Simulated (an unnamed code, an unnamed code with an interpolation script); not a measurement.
## From a coarse GW mesh to bands everywhere: Cs3GaF6 (Fm-3m)

Wanted: quasiparticle gap and band widths of Cs3GaF6 (Fm-3m) over the whole zone.

Main program and level: unnamed code; LDA, Wannier functions and G0W0, plane waves, PAW.

## (1) The starting structure

Symmetry: Fm-3m, No. 225, cubic system. Conventional cell: a = 9.448 Å, b = 9.448 Å, c = 9.448 Å, α = 90.00°, β = 90.00°, γ = 90.00°. Cs has 12 F at 3.37 Å nearest. Nearest to Cs lie 6 F at 2.80 Å. Nearest to Ga lie 6 F at 1.92 Å. Nearest to F lie 1 Ga at 1.92 Å and 5 Cs at 2.80 to 3.37 Å. Farther neighbours and most contacts between anions are not listed.

The cell and positions come from the Crystallography Open Database and are kept as given unless a step says otherwise. Spin-orbit coupling is left out unless a step names it.

## (2) LDA bands

The cheap functional maps the bands first; the places of the edges decide which points the dearer methods must see.

This step: DFT, LDA, plane waves, PAW; PAW set soft_1.

input.yaml

```yaml
crystal:
  lattice:
    - [0.0, 4.7239, 4.7239]
    - [4.7239, 0.0, 4.7239]
    - [4.7239, 4.7239, 0.0]
  atoms:
    - { symbol: Cs, position: [0.75, 0.75, 0.75] }
    - { symbol: Cs, position: [0.25, 0.25, 0.25] }
    - { symbol: Cs, position: [0.0, 0.0, 0.0] }
    - { symbol: Ga, position: [0.5, 0.5, 0.5] }
    - { symbol: F, position: [0.2965, 0.7035, 0.7035] }
    - { symbol: F, position: [0.7035, 0.2965, 0.7035] }
    - { symbol: F, position: [0.7035, 0.2965, 0.2965] }
    - { symbol: F, position: [0.2965, 0.7035, 0.2965] }
    - { symbol: F, position: [0.7035, 0.7035, 0.2965] }
    - { symbol: F, position: [0.2965, 0.2965, 0.7035] }
kpoints:
  mp_grid: { grid: [4, 4, 4] }
  band_path:
    path:
      - [[0.0, 0.0, 0.0], [0.5, 0.0, 0.5], [0.625, 0.25, 0.625]]
      - [[0.375, 0.375, 0.75], [0.0, 0.0, 0.0], [0.5, 0.5, 0.5], [0.5, 0.25, 0.75], [0.5, 0.0, 0.5]]
    npoints: 10
hamiltonian:
  xc: lda
  pseudopotentials: { kind: paw, paw: { folder: soft_1 }, xc_functional: pbe }
scf:
  occupations: { method: fermi_dirac, width: 0.02 }
  n_extra_bands: 112
output:
  eigenvalues: true
  forces: true
  stress: true
  fatbands: true
  write_density: true
  write_potential: true
  elf: true
  volumetric_format: npy
```

Command:

```sh
$ dft run input.yaml --threads 2 --pin off --max-ram 92160MiB --backend cuda --events-out ev --progress --plain --runs-dir out --devices 1 --max-vram 13GiB
```

Numbers of over 12 decimals in the logs are rounded to 6 here.

The program printed:

```text
scf.n_extra_bands = 112 over 41 filled bands (N_el = 82.0): the run solves 153 bands
GPUs: using 1 of 1 available (devices: 1).
Engine: dft, x86_64-unknown-linux-gnu
Pseudopotentials: kind: paw
Pseudopotential: Cs, paw, valence charge 9, recommended cutoff 420 eV (normal), soft_1/Cs.paw
Pseudopotential: Ga, paw, valence charge 13, recommended cutoff 420 eV (normal), soft_1/Ga.paw
Pseudopotential: F, paw, valence charge 7, recommended cutoff 420 eV (normal), soft_1/F.paw
Functional definition: SPW92
  exchange = slater_x
  correlation = pw_c
device memory: the entry about to start is reckoned to put 4.5 GiB on a device that reports 50.3 GiB free (of which the cap on the GPU budget leaves the run 13.0 GiB)
GPU FFT provider: cuFFT
GPU libraries: cuBLAS 13.8.2, cuFFT 12.4.0, cuSOLVER 12.3.4
Crystal: 10 atoms, lattice volume = 210.830 Å³
Basis set: ecut = 420 eV, 4111 PW (Γ)
Bands: 153, of which v1, the nominal top of the filled ones, is band 41 counted from 1 (40 counted from 0)
Symmetry: 48 space group operations
Space group: Fm-3m (ITA 225), of the structure as read, at distance tolerance 6.0e-5 Å
k-points: 8 of 64
Non-local potential: Cs, projectors of the file, l = 0: 3, l = 1: 2, l = 2: 2, l = 3: 2
Non-local potential: Ga, projectors of the file, l = 0: 2, l = 1: 2, l = 2: 3, l = 3: 1
Non-local potential: F, projectors of the file, l = 0: 2, l = 1: 2, l = 2: 1
PAW form: soft (Blöchl's): semilocal exchange-correlation on the pseudo side does not see the compensation charge
PAW frozen core: Cs, regenerated for the run's functional, and the local potential with it (the file was generated under x = pbe(κ = 0.804, μ = 0.219515), c = pbe(β = 0.066725))
PAW frozen core: Ga, regenerated for the run's functional, and the local potential with it (the file was generated under x = pbe(κ = 0.804, μ = 0.219515), c = pbe(β = 0.066725))
PAW frozen core: F, regenerated for the run's functional, and the local potential with it (the file was generated under x = pbe(κ = 0.804, μ = 0.219515), c = pbe(β = 0.066725))
PAW one-centre angular grid: Cs, 194 points (default); XC on 64 Gauss nodes
PAW one-centre angular grid: Ga, 590 points (default); XC on 64 Gauss nodes
PAW one-centre angular grid: F, 110 points (default); XC on 64 Gauss nodes
Initial density: superposition of atomic densities (chi_scale 0.1, normalization cell, long waves kept (reshape's long-wave potential 0.03 eV rms))
Initial wavefunctions: pseudopotential atomic-orbital guess
GPU buffer pool allocated for 91125 grid points (all kernels)
GPU transforms: local potential and band sums: pruned to the plane-wave sphere, on 45×45×45
Functional: x = slater, c = lda
SCF iter   1: F=—  HF=-25009.152549 eV  |F-HF|=—  |Δ(HF+E_count)|=         —  Δρ=1.65e-1  dr2=5.09e1  ethr=3.10e-3  ⟨swp⟩=5.5  Hψ=5985  notcnv=0  defer=558
preconditioner: auto → Resta (q_TF=auto, 2.331 Å⁻¹)  ε∞=1.8  [insulator: Δε(μ)=2.184 eV  Ē_g=25.336 eV  σ=0.020 eV  W_gap=1.00  n_scr=58 (ndim 8)  ℏωp=22.3 eV  f_vac=0.001  D(μ)=0.00/eV (n_scr^D=0)  ε∞_Penn≈1.8]
SCF iter   2: F=—  HF=-24999.609692 eV  |F-HF|=—  |Δ(HF+E_count)|=    9.54e0  Δρ=6.63e-2  dr2=1.12e1  ethr=3.10e-3  ⟨swp⟩=2.0  Hψ=1775  notcnv=0  defer=833
SCF iter   3: F=—  HF=-24996.377852 eV  |F-HF|=—  |Δ(HF+E_count)|=    3.23e0  Δρ=1.67e-2  dr2=1.01e0  ethr=3.10e-3  ⟨swp⟩=3.6  Hψ=1057  notcnv=0  defer=833
SCF iter   4: F=—  HF=-24995.985955 eV  |F-HF|=—  |Δ(HF+E_count)|=   3.92e-1  Δρ=7.55e-3  dr2=2.16e-1  ethr=1.23e-3  ⟨swp⟩=2.0  Hψ=1713  notcnv=0  defer=833
SCF iter   5: F=—  HF=-24995.896084 eV  |F-HF|=—  |Δ(HF+E_count)|=   8.99e-2  Δρ=1.47e-3  dr2=4.50e-3  ethr=2.64e-4  ⟨swp⟩=2.1  Hψ=1724  notcnv=0  defer=837
SCF iter   6: F=—  HF=-24995.893887 eV  |F-HF|=—  |Δ(HF+E_count)|=   2.20e-3  Δρ=3.25e-4  dr2=2.74e-4  ethr=5.49e-6  ⟨swp⟩=2.4  Hψ=705  notcnv=0  defer=837
SCF iter   7: F=—  HF=-24995.893924 eV  |F-HF|=—  |Δ(HF+E_count)|=   3.66e-5  Δρ=4.86e-5  dr2=1.18e-5  ethr=3.34e-7  ⟨swp⟩=2.0  Hψ=601  notcnv=0  defer=837
SCF iter   8: F=—  HF=-24995.894183 eV  |F-HF|=—  |Δ(HF+E_count)|=   2.59e-4  Δρ=8.89e-6  dr2=3.04e-7  ethr=1.44e-8  ⟨swp⟩=1.9  Hψ=681  notcnv=0  defer=837
SCF iter   9: F=-24995.894183 eV  HF=-24995.894183 eV  |F-HF|=7.78e-9  |Δ(HF+E_count)|=   8.61e-8  Δρ=2.65e-6  dr2=1.27e-8  ethr=1.22e-10  ⟨swp⟩=19.2  Hψ=12056  notcnv=0
SCF 1 converged in 9 iterations: F = -24995.894183 eV  dr2 = 1.27e-8
[...]
device memory: the entry about to start is reckoned to put 3.6 GiB on a device that reports 44.3 GiB free (of which the cap on the GPU budget leaves the run 13.0 GiB)
NSCF: frozen V_eff on 62 k-points
SCF converged after 9 iterations
Free energy (F): -24995.894183 eV
Harris-Foulkes:  -24995.894183 eV  (|F-HF|=7.78e-9)
Internal energy: -24995.894183 eV  (E = F + TS)
E sigma→0 (E₀):  -24995.894183 eV
Fermi energy:    4.744867 eV
--- Per-component energies (eV) ---
  E_band       = -413.559347
  E_kinetic    = 1722.037716
  E_local      = -7556.729011  (includes V_loc(G=0)·N_el)
  E_nonlocal   = 527.141928
  E_hartree    = 3425.563469
  E_xc         = -1048.668422
  E_vxc        = -1055.039172  (∫ρ·V_xc dr)
  E_paw        = -17767.787282  (= ΣΔE_a)
  E_vpaw       = -902.105899  (= ΣTr[D̂ρ^β])
  E_aug_tail   = 0.004128  (compensation charges beyond the density's cutoff)
  E_ewald      = -4300.676379
  E_core_change = 3.219671  (= ΣΔE_core)
  E_smearing   = -0.000000  (= −TS)
  E_closure    = 0.000000  (closes the sum)
  Σ components = -24995.894183   (vs F -24995.894183, Δ=0.00e0)
--- Forces (eV/Å), atoms counted from 1 ---
  atom   1  Cs     0.00000000     0.00000000    -0.00000000
  atom   2  Cs     0.00000000    -0.00000000    -0.00000000
  atom   3  Cs     0.00000000    -0.00000000    -0.00000000
  atom   4  Ga     0.00000000     0.00000000     0.00000000
  atom   5  F     -0.34324374     0.00000000    -0.00000000
  atom   6  F     -0.00000000    -0.34324374    -0.00000000
  atom   7  F      0.34324374    -0.00000000     0.00000000
  atom   8  F      0.00000000     0.34324374     0.00000000
  atom   9  F      0.00000000     0.00000000    -0.34324374
  atom  10  F      0.00000000    -0.00000000     0.34324374
  max |Σ_I F_I| component: 1.67e-16 eV/Å
--- Stress (GPa, compression-positive) ---
       -3.986173      -0.000000      -0.000000
       -0.000000      -3.986173      -0.000000
       -0.000000       0.000000      -3.986173
  P = ⅓ Tr σ = -3.9862 GPa (-39.862 kbar)
--- Band table (eV; the first three rows and the last of 8) ---
  k-point 0: bands = [... 37 lower, 1.4487, 1.8114, 1.8114, 1.8114, 7.5752, 9.3462, 9.3462, 10.5097, ... 108 higher]
  k-point 1: bands = [... 37 lower, 1.5421, 1.7863, 1.8090, 1.8090, 8.2206, 9.7142, 9.7142, 10.0894, ... 108 higher]
  k-point 2: bands = [... 37 lower, 1.6695, 1.7586, 1.8506, 1.8506, 9.3415, 9.6240, 10.2120, 10.2695, ... 108 higher]
  k-point 7: bands = [... 37 lower, 1.5780, 1.6727, 1.7862, 1.7862, 9.2351, 9.5940, 9.5940, 10.3609, ... 108 higher]
```

Run time: 12 s. Hardware: 1 × NVIDIA H100 80GB HBM3 (shared by 6 runs) with 2 threads of AMD EPYC 7R13 (Zen 3), shared host; peak memory 1.1 GiB.

Reading the cycles: dr2 is the Hartree energy of the density residual (eV), the measure of convergence; HF is the Harris–Foulkes estimate of the energy, which meets the free energy F at convergence.

Numbers from this step:

- pressure: -3.986 GPa
- filled bands: 41
- gap: 5.725 eV
- valence top at: L
- conduction bottom at: Γ
- least direct gap: 5.764 eV

The gap is indirect, with the least direct gap 0.04 eV higher.

ELF in the ac plane of the conventional cell at fractional y = 0.000, with atoms of Cs and Ga and F within 0.2 Å of it. It is the smooth field of the valence electrons, not physical close to the nuclei.

Values, 13 rows by 16 columns, each cell a mean:
```
0.63 0.85 0.29 0.44 0.75 0.71 0.27 0.10 0.08 0.17 0.63 0.74 0.61 0.17 0.78 0.71
0.58 0.45 0.10 0.12 0.33 0.21 0.17 0.48 0.52 0.27 0.16 0.33 0.19 0.05 0.37 0.56
0.42 0.24 0.04 0.01 0.01 0.05 0.51 0.74 0.69 0.66 0.12 0.01 0.01 0.02 0.17 0.38
0.71 0.67 0.13 0.01 0.00 0.03 0.29 0.57 0.60 0.39 0.06 0.01 0.01 0.05 0.53 0.75
0.65 0.40 0.08 0.17 0.10 0.03 0.20 0.36 0.37 0.27 0.06 0.05 0.17 0.11 0.27 0.62
0.13 0.14 0.53 0.73 0.53 0.14 0.74 0.81 0.76 0.82 0.26 0.36 0.73 0.63 0.21 0.14
0.03 0.20 0.70 0.67 0.68 0.20 0.80 0.54 0.38 0.84 0.32 0.51 0.71 0.71 0.34 0.06
0.23 0.15 0.41 0.65 0.43 0.11 0.66 0.82 0.81 0.77 0.21 0.29 0.64 0.52 0.15 0.21
0.69 0.51 0.08 0.08 0.04 0.02 0.12 0.24 0.26 0.16 0.03 0.03 0.08 0.05 0.36 0.71
0.74 0.63 0.12 0.01 0.00 0.04 0.39 0.70 0.70 0.53 0.10 0.01 0.00 0.05 0.49 0.75
0.28 0.15 0.02 0.01 0.03 0.05 0.46 0.73 0.70 0.62 0.10 0.03 0.02 0.01 0.11 0.26
0.73 0.62 0.15 0.18 0.49 0.35 0.15 0.35 0.38 0.18 0.25 0.49 0.30 0.07 0.51 0.72
0.48 0.84 0.31 0.49 0.74 0.71 0.31 0.07 0.05 0.19 0.68 0.71 0.65 0.19 0.80 0.63
```
Columns run along a (9.4 Å), rows up along c (9.4 Å), edges of the conventional cell, whose origin can differ from the input's. Atoms in or near the plane, at fractional coordinates: Cs at (0.00, 0.00), Cs at (0.50, 0.50), Ga at (0.50, 0.00), Ga at (0.00, 0.50), F at (0.70, 0.00), F at (0.20, 0.50), F at (0.30, 0.00), F at (0.80, 0.50), F at (0.50, 0.20), F at (0.00, 0.70), F at (0.00, 0.30), F at (0.50, 0.80).

Electrostatic potential energy in the ac plane of the conventional cell at fractional y = 0.000, with atoms of Cs and Ga and F within 0.2 Å of it. With pseudopotentials it is smooth inside the atoms' cores, unlike the true potential.

Values in eV, 13 rows by 16 columns, each cell a mean:
```
-18 -12   5   6 -19 -15   0   4   6  -1  -7 -22   1   7  -7 -18
 -3   3   8   9  10  10   8  -4  -9   6  10  10  10   8   5  -2
  4   9   9   9   9  10   8 -27 -34   2  10   9   9   9   9   6
-31   3  10   9   9   9  10   0  -4   9   9   9   9  10   8 -24
-16   6  10  10   9   9   7   3   3   6   8   9  10  10   9 -10
  2   0   1 -10   6   7  -4 -16 -17  -9   6   8  -7  -4   3   1
 10  -1 -19 -36  -8   7 -11 -18 -17 -16   4   2 -33 -29  -2   9
  0   2   6   0   8   8  -1 -13 -14  -5   7   9   2   4   5   0
-24   4  10  10   9   9   8   6   6   7   9   9  10  10   9 -17
-25   5  10   9   9   9   9  -8 -14   7  10   9   9   9   9 -18
  7   9   9   9   9  10   8 -24 -31   3  10  10   9   9   9   8
 -8   0   7   9   8   9   7  -2  -4   5   9   8  10   8   3  -7
-18 -15   4   4 -28 -23  -1   7   9  -1 -14 -31  -4   7  -9 -18
```
Columns run along a (9.4 Å; values clipped at the 3rd and 97th percentile), rows up along c (9.4 Å), edges of the conventional cell, whose origin can differ from the input's. Atoms in or near the plane, at fractional coordinates: Cs at (0.00, 0.00), Cs at (0.50, 0.50), Ga at (0.50, 0.00), Ga at (0.00, 0.50), F at (0.70, 0.00), F at (0.20, 0.50), F at (0.30, 0.00), F at (0.80, 0.50), F at (0.50, 0.20), F at (0.00, 0.70), F at (0.00, 0.30), F at (0.50, 0.80).

## (3) Wannier functions (Cs:6s Cs:5p F:2p Ga:4s Ga:4p) on 8×8×8

Localised functions give a small Hamiltonian that interpolates between mesh points at no cost.

This step: maximally localised Wannier functions, LDA, plane waves, PAW; PAW set soft_1.

input.yaml, the sections that differ from step 2:

```yaml
kpoints:
  mp_grid: { grid: [4, 4, 4] }
scf:
  occupations: { method: fixed }
  n_extra_bands: 112
output:
  wannier:
    kmesh: [8, 8, 8]
    projections:
      - { species: Cs, l: s, shell: 6 }
      - { species: Cs, l: p, shell: 5 }
      - { species: F, l: p, shell: 2 }
      - { species: Ga, l: s, shell: 4 }
      - { species: Ga, l: p, shell: 4 }
    minimise: true
    write_hr: true
    seedname: w
    conv_tol: 1.0e-06
    max_iter: 20000
    stability_check: false
    disentanglement:
      window: [-3.61, 17.65]
      frozen_window: [-3.61, 9.28]
      conv_tol: 1.0e-08
# crystal, hamiltonian: as in step 2
```

The program printed:

```text
[...]
GPUs: using 1 of 1 available (devices: 1).
[...]
GPU FFT provider: cuFFT
GPU libraries: cuBLAS 13.8.2, cuFFT 12.4.0, cuSOLVER 12.3.4
Crystal: 10 atoms, lattice volume = 210.830 Å³
Basis set: ecut = 420 eV, 4111 PW (Γ)
Bands: 153, of which v1, the nominal top of the filled ones, is band 41 counted from 1 (40 counted from 0)
Symmetry: 48 space group operations
[...]
k-points: 8 of 64
[...]
GPU buffer pool allocated for 91125 grid points (all kernels)
[...]
SCF iter   1: F=—  HF=-25009.152803 eV  |F-HF|=—  |Δ(HF+E_count)|=         —  Δρ=1.65e-1  dr2=5.11e1  ethr=3.10e-3  ⟨swp⟩=4.0  Hψ=4459  notcnv=0  defer=848
[...]
SCF iter   9: F=-24995.894183 eV  HF=-24995.894183 eV  |F-HF|=6.63e-8  |Δ(HF+E_count)|=   1.03e-6  Δρ=4.77e-6  dr2=9.70e-8  ethr=1.22e-10  ⟨swp⟩=15.5  Hψ=11959  notcnv=0
SCF 1 converged in 9 iterations: F = -24995.894183 eV  dr2 = 9.70e-8
[...]
NSCF: frozen V_eff on 8 k-points
the band table was solved once the SCF had ended and its energy, with any forces and stress, was formed, with the checks that follow a solve (4248 applications of the Hamiltonian). They found nothing against the state; the energy, forces and stress were not computed again (output.eigenvalues in the input reference)
[...]
the Wannier pass solved 32 of the 512 points of its mesh, and has the states at the others by symmetry: states obtained by the crystal's operations at points that were solved too leave a residual of 3.97e-13 eV (read by the count's bands and the next), within 5.56e-6 eV
SCF converged after 9 iterations
Free energy (F): -24995.894183 eV
[...]
Internal energy: -24995.894183 eV  (E = F + TS)
E sigma→0 (E₀):  -24995.894183 eV
Fermi energy:    1.850369 eV
[...]
--- Band table (eV; the first three rows and the last of 8) ---
  k-point 0: bands = [... 37 lower, 1.4485, 1.8112, 1.8112, 1.8112, 7.5751, 9.3462, 9.3462, 10.5097, ... 108 higher]
  k-point 1: bands = [... 37 lower, 1.5419, 1.7861, 1.8087, 1.8087, 8.2205, 9.7142, 9.7142, 10.0894, ... 108 higher]
  k-point 2: bands = [... 37 lower, 1.6693, 1.7583, 1.8504, 1.8504, 9.3413, 9.6240, 10.2120, 10.2695, ... 108 higher]
  k-point 7: bands = [... 37 lower, 1.5778, 1.6725, 1.7859, 1.7859, 9.2349, 9.5939, 9.5939, 10.3609, ... 108 higher]
Wannier search: line search 1 of at most 20000: gauge-dependent spread (as the search counts it) 9.8165976 Å², largest recent change 2.1e0 Å² against conv_tol 1.0e-6 Å², 0 stops escaped
[...]
```

Wall time 43 s (1 × NVIDIA H100 80GB HBM3 (shared by 6 runs) with 2 threads); peak memory 2.7 GiB.

This step gave:

```yaml
gauge_invariant_spread: 55.37 Å²
diagonal_spread: 0.01243 Å²
off_diagonal_spread: 7.403 Å²
total_spread: 62.78 Å²
least_projectability: 0.1438
localisation_steps: 112
disentanglement_steps: 251
r_m_s_interpolation_error: 2.60e-4 eV
r_m_s_error_near_the_gap: 3.18e-4 eV
```

Near the gap the model misses directly solved bands by 0.3 meV r.m.s. and by 3 meV at most in the window tested. This tests the starting bands, not the corrections carried with them.

Wannier functions, by row:

| function | x (Å) | y (Å) | z (Å) | spread (Å²) | nearest atom | distance (Å) |
| --- | --- | --- | --- | --- | --- | --- |
| 1 | 7.086 | 7.086 | 7.086 | 6.437 | Cs1 | 0 |
| 2 | 2.362 | 2.362 | 2.362 | 6.437 | Cs2 | 0 |
| 3 | 0 | 0 | 0 | 7.353 | Cs3 | 0 |
| 4 | 7.086 | 7.086 | 7.086 | 1.416 | Cs1 | 0 |
| 5 | 7.086 | 7.086 | 7.086 | 1.416 | Cs1 | 0 |
| 6 | 7.086 | 7.086 | 7.086 | 1.416 | Cs1 | 0 |
| 7 | 2.362 | 2.362 | 2.362 | 1.416 | Cs2 | 0 |
| 8 | 2.362 | 2.362 | 2.362 | 1.416 | Cs2 | 0 |
| 9 | 2.362 | 2.362 | 2.362 | 1.416 | Cs2 | 0 |
| 10 | 0 | 0 | 0 | 1.447 | Cs3 | 0 |
| 11 | 0 | 0 | 0 | 1.447 | Cs3 | 0 |
| 12 | 0 | 0 | 0 | 1.447 | Cs3 | 0 |
| 13 | 6.644 | 4.724 | 4.724 | 0.605 | F5 | 0.002 |
| 14 | 6.693 | 4.724 | 4.724 | 0.881 | F5 | 0.047 |
| 15 | 6.644 | 4.724 | 4.724 | 0.605 | F5 | 0.002 |
| 16 | 4.724 | 6.644 | 4.724 | 0.605 | F6 | 0.002 |
| 17 | 4.724 | 6.644 | 4.724 | 0.605 | F6 | 0.002 |
| 18 | 4.724 | 6.693 | 4.724 | 0.881 | F6 | 0.047 |
| 19 | 2.804 | 4.724 | 4.724 | 0.605 | F7 | 0.002 |
| 20 | 2.754 | 4.724 | 4.724 | 0.881 | F7 | 0.047 |
| 21 | 2.804 | 4.724 | 4.724 | 0.605 | F7 | 0.002 |
| 22 | 4.724 | 2.804 | 4.724 | 0.605 | F8 | 0.002 |
| 23 | 4.724 | 2.804 | 4.724 | 0.605 | F8 | 0.002 |
| 24 | 4.724 | 2.754 | 4.724 | 0.881 | F8 | 0.047 |
| 25 | 4.724 | 4.724 | 6.693 | 0.881 | F9 | 0.047 |
| 26 | 4.724 | 4.724 | 6.644 | 0.605 | F9 | 0.002 |
| 27 | 4.724 | 4.724 | 6.644 | 0.605 | F9 | 0.002 |
| 28 | 4.724 | 4.724 | 2.754 | 0.881 | F10 | 0.047 |
| 29 | 4.724 | 4.724 | 2.804 | 0.605 | F10 | 0.002 |
| 30 | 4.724 | 4.724 | 2.804 | 0.605 | F10 | 0.002 |
| 31 | 4.724 | 4.724 | 4.724 | 3.302 | Ga4 | 0 |
| 32 | 4.724 | 4.724 | 4.724 | 4.624 | Ga4 | 0 |
| 33 | 4.724 | 4.724 | 4.724 | 4.624 | Ga4 | 0 |
| 34 | 4.724 | 4.724 | 4.724 | 4.624 | Ga4 | 0 |

Frozen up to 7.42 eV; above it the model need not follow the bands. Electronic bands along the path, in eV, zero at the valence-band top:

| point | band 38 | band 39 | band 40 | band 41 | band 42 | band 43 | band 44 | band 45 |
| --- | --- | --- | --- | --- | --- | --- | --- | --- |
| Γ | -0.40 | -0.04 | -0.04 | -0.04 | 5.72 | 9.27 | 11.29 | 11.29 |
| halfway | -0.26 | -0.08 | -0.08 | -0.04 | 6.54 | 8.62 | 10.12 | 10.25 |
| X | -0.31 | -0.17 | -0.17 | -0.05 | 7.26 | 8.41 | 8.78 | 9.05 |
| halfway | -0.29 | -0.17 | -0.15 | -0.04 | 7.29 | 8.44 | 8.72 | 9.07 |
| U | -0.24 | -0.15 | -0.11 | -0.04 | 7.34 | 8.52 | 8.55 | 9.26 |
| jump to K | -0.24 | -0.15 | -0.11 | -0.04 | 7.34 | 8.52 | 8.55 | 9.26 |
| halfway | -0.20 | -0.07 | -0.05 | -0.04 | 6.62 | 8.77 | 9.99 | 10.35 |
| Γ | -0.40 | -0.04 | -0.04 | -0.04 | 5.72 | 9.27 | 11.29 | 11.29 |
| halfway | -0.31 | -0.06 | -0.04 | -0.04 | 6.37 | 9.01 | 10.39 | 10.62 |
| L | -0.18 | -0.09 | 0.00 | 0.00 | 7.50 | 7.78 | 9.78 | 10.02 |
| halfway | -0.21 | -0.12 | -0.05 | -0.03 | 7.38 | 8.02 | 9.14 | 9.76 |
| W | -0.27 | -0.18 | -0.06 | -0.06 | 7.38 | 8.54 | 8.54 | 8.98 |
| halfway | -0.30 | -0.17 | -0.12 | -0.05 | 7.32 | 8.45 | 8.69 | 9.02 |
| X | -0.31 | -0.17 | -0.17 | -0.05 | 7.26 | 8.41 | 8.78 | 9.05 |

The same for Kohn-Sham, solved directly:

| point | band 38 | band 39 | band 40 | band 41 | band 42 | band 43 | band 44 | band 45 |
| --- | --- | --- | --- | --- | --- | --- | --- | --- |
| Γ | -0.40 | -0.04 | -0.04 | -0.04 | 5.72 | 7.50 | 7.50 | 8.66 |
| X | -0.31 | -0.17 | -0.17 | -0.05 | 7.26 | 7.66 | 7.87 | 8.15 |
| U | -0.24 | -0.15 | -0.11 | -0.04 | 7.34 | 7.73 | 7.97 | 8.22 |
| K | -0.24 | -0.15 | -0.11 | -0.04 | 7.34 | 7.73 | 7.97 | 8.22 |
| Γ | -0.40 | -0.04 | -0.04 | -0.04 | 5.72 | 7.50 | 7.50 | 8.66 |
| L | -0.18 | -0.09 | 0.00 | 0.00 | 7.49 | 7.77 | 8.36 | 8.42 |
| W | -0.27 | -0.18 | -0.06 | -0.06 | 7.38 | 7.74 | 7.74 | 8.51 |
| X | -0.31 | -0.17 | -0.17 | -0.05 | 7.26 | 7.66 | 7.87 | 8.15 |

[end of part 1 of 3]

[Paths, hosts, dates, memory and timing lines, banners, echoed tables and standing remarks are left out of the program output.]

[Logs are printed without paths, hosts, clocks, repeated set-up lines and the standing remarks that a program may print on its own settings, such as how far it seeks lower states.]

[Runs of the session that timed out or met a known fault of the program may be left out.]

[Hosts, paths, dates, database ids (printed as entryN), source tags and the programs' standing remarks are cut or masked in the printed files.]
